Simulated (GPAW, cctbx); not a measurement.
# Bonding in As2Pb as X-rays see it

Question: by how much does bonding change the X-ray structure factors of As2Pb, and what does a routine refinement make of it?

The start was made by putting kin elements into a known structure type; the compound need not exist, or be stable, in this form. All numbers below are calculated.

## 1. Relax the structure

The density hangs on the geometry, so cell and atoms are relaxed first, with the symmetry held. The cutoff is set higher than for the density because stress converges slowly with plane waves.

Settings: GPAW 26.7.0, PBE, 570 eV, 6×3×3 k-points (along the axes of the calculation cell), Fermi–Dirac width 0.1 eV, BFGS to 0.03 eV/Å.

```text
cell
1.0
     0.000000000    0.000000000    3.338000000
     6.058000000    0.000000000    0.000000000
     0.000000000    6.819000000    0.000000000
Pb As
2 4
Direct
0.500000000 0.500000000 0.500000000
0.000000000 0.000000000 0.000000000
0.500000000 0.333000000 0.873700000
0.500000000 0.667000000 0.126300000
0.000000000 0.833000000 0.626300000
0.000000000 0.167000000 0.373700000
```

```console
$ OMP_NUM_THREADS=1 mpirun -n 4 gpaw python run.py > gpaw.log
```

```text
BFGS:    0      -23.114333        2.220099
BFGS:    1      -23.488417        2.016968
BFGS:    2      -24.713463        1.366390
BFGS:    3      -24.919311        1.240361
...
BFGS:   16      -25.203418        0.124039
BFGS:   17      -25.205506        0.090445
BFGS:   18      -25.206439        0.027159
cell  3.5521 6.2434 7.5882  90.00 90.00 90.00
volume 168.284 A^3, largest force 0.020 eV/A, largest stress 0.06 GPa
```

The cell moved far, while the k-mesh and basis were chosen for the start, so the final shape may be somewhat biased.

After 18 steps the volume has changed by +22.0 % and the energy by -2.092 eV; the largest stress left is 0.06 GPa. It took 5 min on 4 cores of Arm Neoverse V1 (shared host), peak memory 1.3 GiB.

Relaxed structure: Pnnm (no. 58), a = 6.2434 Å, b = 7.5882 Å, c = 3.5521 Å, α = 90.00°, β = 90.00°, γ = 90.00°.

```
atom  mult.       x       y    z
 Pb1      2     1/2     1/2  1/2
 As1      4  0.3695  0.8865  1/2
```

## 2. Density and charge transfer

X-rays see the whole electron density, so the PAW density is rebuilt with its core regions. Subtracting spherical free atoms from the same code cancels the cores and leaves the deformation density Δρ, the part due to bonding.

Settings: PBE, 450 eV, 7×4×3 k-points (along the axes of the calculation cell), Fermi–Dirac width 0.1 eV; primitive cell of 6 atoms.

```console
$ OMP_NUM_THREADS=1 mpirun -n 4 gpaw python run.py > gpaw.log
```

```text
|iter:   1|       0s |  -25.344581 | -0.03 |       |
|iter:   2|       2s |  -25.308490 | -1.97 | -1.35 |
|iter:   3|       4s |  -25.147101 | -2.10 | -1.38 |
...
|iter:   8|      12s |  -25.140779c| -5.94 | -3.55 |
|iter:   9|      14s |  -25.140786c| -6.87 | -3.91 |
|iter:  10|      16s |  -25.140787c| -7.47c| -4.44c|
```

```text
grid (36, 64, 80)  electrons 296.000  moved by bonding 0.917 e
deformation density beyond 0.5 A of the nuclei: max 0.128, min -0.055 e/A^3
atom        x       y       z   Voronoi charge  moment
Pb1    0.5000  0.5000  0.5000      0.174       0.00
Pb2    0.0000  0.0000  0.0000      0.174       0.00
As3    0.5000  0.3695  0.8865     -0.087       0.00
As4    0.5000  0.6305  0.1135     -0.087       0.00
As5    0.0000  0.8695  0.6135     -0.087       0.00
As6    0.0000  0.1305  0.3865     -0.087       0.00
mean inner potential of superposed free atoms 15.836 V
total magnetic moment 0.000 muB
```

Deformation density in a plane through the shortest contact of the As atom at the origin, in 0.01 e/Å³ (clipped at ±99); x from -1.6 to 4.0 Å, y from 2.4 down to -2.4 Å:

```text
 -1   0   2   1  -3  -2  -1  -1  -1  -1  -1  -1  -1  -1  -1  -1
 -2  -3  -2  -1   0  -1  -1  -1  -1  -1   0   0  -1  -1  -1  -1
 -1  -1   1   2   2   1   0   0   0   0   0   0   0   0  -1  -1
 -1   0   2   4   3   1   0   0   0  -1  -1   1   2   1   0  -1
 -1   0   2   3   1  -2  -1   2   2  -1  -3   1   3   2   0  -1
 -1  -1   0   1   .  -3  -3   7   7  -3  -3   .   2   2   0  -1
 -1  -1   0   1   .   .  -4  10  10  -4   .   .   1   0  -1  -1
 -1   0   2   2   .  -3  -3   7   7  -3  -3   .   1   0  -1  -1
 -1   0   2   3   1  -3  -1   2   2  -1  -2   1   3   2   0  -1
 -1   0   1   2   1  -1  -1   0   0   0   1   3   4   2   0  -1
 -1  -1   0   0   0   0   0   0   0   0   1   2   2   1  -1  -1
 -1  -1  -1  -1   0   0  -1  -1  -1  -1  -1   0  -1  -2  -3  -2
 -1  -1  -1  -1  -1  -1  -1  -1  -1  -1  -2  -3   1   2   0  -1
```

Atoms in or within 0.15 Å of the plane: As (0.0, 0.0), As (2.4, 0.0) Å. Dots mark points within about 0.45 Å of a nucleus; large values next to them are atomic features.

As gains most (-0.09 e) and Pb loses most (+0.17 e), which isn't the order of electronegativity: valence and coordination count too, and Voronoi cells cut space at the midplane whatever the atoms' sizes. Such charges fall far short of formal ones, since overlapping free atoms already put density on their neighbours. Along the shortest contact from the As atom at the map's origin, As–As at 2.37 Å, Δρ is +0.13 e/Å³ at the midpoint: a bond charge, the mark of covalency. At the midpoints of other shortest contacts it is +0.03 (Pb–As, 3.04 Å) e/Å³. Point values carry grid noise of about 0.01 e/Å³. The run needed 10 iterations, 22 s.

## 3. From the density to structure factors

The Fourier components of Δρ, added to those of the free atoms, give the static X-ray structure factors; the Mott–Bethe relation turns them into the Fourier components V of the potential that fast electrons feel.

```text
static structure factors of the conventional cell: F in electrons, V (Mott-Bethe) in volts
   h  k  l      d  |F| table  |F| free   |F| DFT   change   |V| free  |V| DFT  change %
   1  1  0  4.8212    92.042    91.897    91.702   -0.195     2.513    2.636      4.9
   0  2  0  3.7941   167.016   166.895   166.957    0.062     6.318    6.294     -0.4
   1  2  0  3.2424    81.345    81.405    81.693    0.288     4.028    3.946     -2.0
   0  1  1  3.2171    61.493    61.331    61.125   -0.206     0.799    0.858      7.3
   2  0  0  3.1217   137.986   137.888   137.747   -0.141     4.533    4.571      0.8
   1  0  1  3.0874   221.167   221.137   221.238    0.101     8.555    8.529     -0.3
   2  1  0  2.8869    71.294    71.354    71.489    0.135     3.360    3.329     -0.9
   1  1  1  2.8598    52.100    52.144    52.193    0.049     2.444    2.434     -0.4
   2  2  0  2.4106   136.837   136.783   136.617   -0.167     4.102    4.128      0.6
   1  2  1  2.3947   147.813   147.764   147.640   -0.124     4.562    4.582      0.4
   1  3  0  2.3443   174.711   174.670   174.590   -0.080     5.664    5.676      0.2
   2  1  1  2.2403   140.559   140.514   140.557    0.043     4.145    4.139     -0.1
   0  3  1  2.0604   185.292   185.219   185.047   -0.172     5.765    5.785      0.3
   3  1  0  2.0070   188.512   188.427   188.177   -0.250     5.818    5.846      0.5
```

The largest X-ray change is +0.29 e on 120, 0.4 % of |F|. For electrons V goes as (Z − F)/g², so a change of F counts against Z − F, which is small at low angle and wherever the atoms' terms cancel: |V| of 011 moves by +7.3 % (0.80 to 0.86 V) against -0.3 % in |F|. The last three rows still change by up to 0.25 e; the table stops while the angles are still low. The tabulated Hartree–Fock atoms differ from the free DFT atoms by up to 0.16 e, so the choice of reference atom matters too.

## 4. What a spherical-atom refinement makes of it

Routine crystallography fits spherical atoms. To see the bias, intensities are simulated from tabulated atoms plus the DFT change ΔF, so that bonding alone can misfit (7338 reflections of the full sphere, merged to the counts below, to 0.45 Å, 0.5 % proportional noise plus counting noise, assumed isotropic U as listed, Δρ smeared by the mean U) and refined with cctbx over different ranges.

| range | data | R1 | GooF | U Pb1 (true 0.0024) | U As1 (true 0.0034) | largest shift (Å) | Δρ max, min (e/Å³) |
| --- | --- | --- | --- | --- | --- | --- | --- |
| all data | 1055 | 0.0034 | 0.92 | 0.0024 | 0.0034 | 0.0000 | 0.39, -0.35 |
| low resolution, d > 0.84 | 177 | 0.0022 | 0.95 | 0.0024 | 0.0033 | 0.0003 | 0.15, -0.19 |
| high order, d < 0.75 | 812 | 0.0038 | 0.90 | 0.0024 | 0.0034 | 0.0001 | 0.31, -0.32 |
| occupancies free, d > 0.7 | 292 | 0.0025 | 0.97 | 0.0024 | 0.0034 | 0.0002 | 0.20, -0.20 |

With all data GooF is 0.92, so at this noise the bonding hardly shows; the top residual peak, near noise level, lies 1.19 Å from As and 1.19 Å from As, between them. No U is off by more than 3 s.u. at low resolution. With Pb1 held at 1 and the scale free, the other occupancies refine to As1 1.000(0.001), within three s.u. of full.

## 5. Answer

Bonding moves 0.92 e in the primitive cell of As2Pb and changes the structure factors of the conventional cell in the table above by at most 0.29 e (120, 0.4 %). The shortest bond, As–As, has Δρ = +0.13 e/Å³ at its midpoint, a covalent bond charge. With all data GooF is 0.92, so at this noise the bonding hardly shows. Limits: static density, frozen cores, no spin–orbit coupling.

[Outputs are excerpts: Python notices, other lines and further rows are left out; steps that failed or that the build refused (PBEsol, TPSS) are not shown.]

[Logs are printed without paths, hosts, clocks, repeated set-up lines and the standing remarks that a program may print on its own settings, such as how far it seeks lower states.]
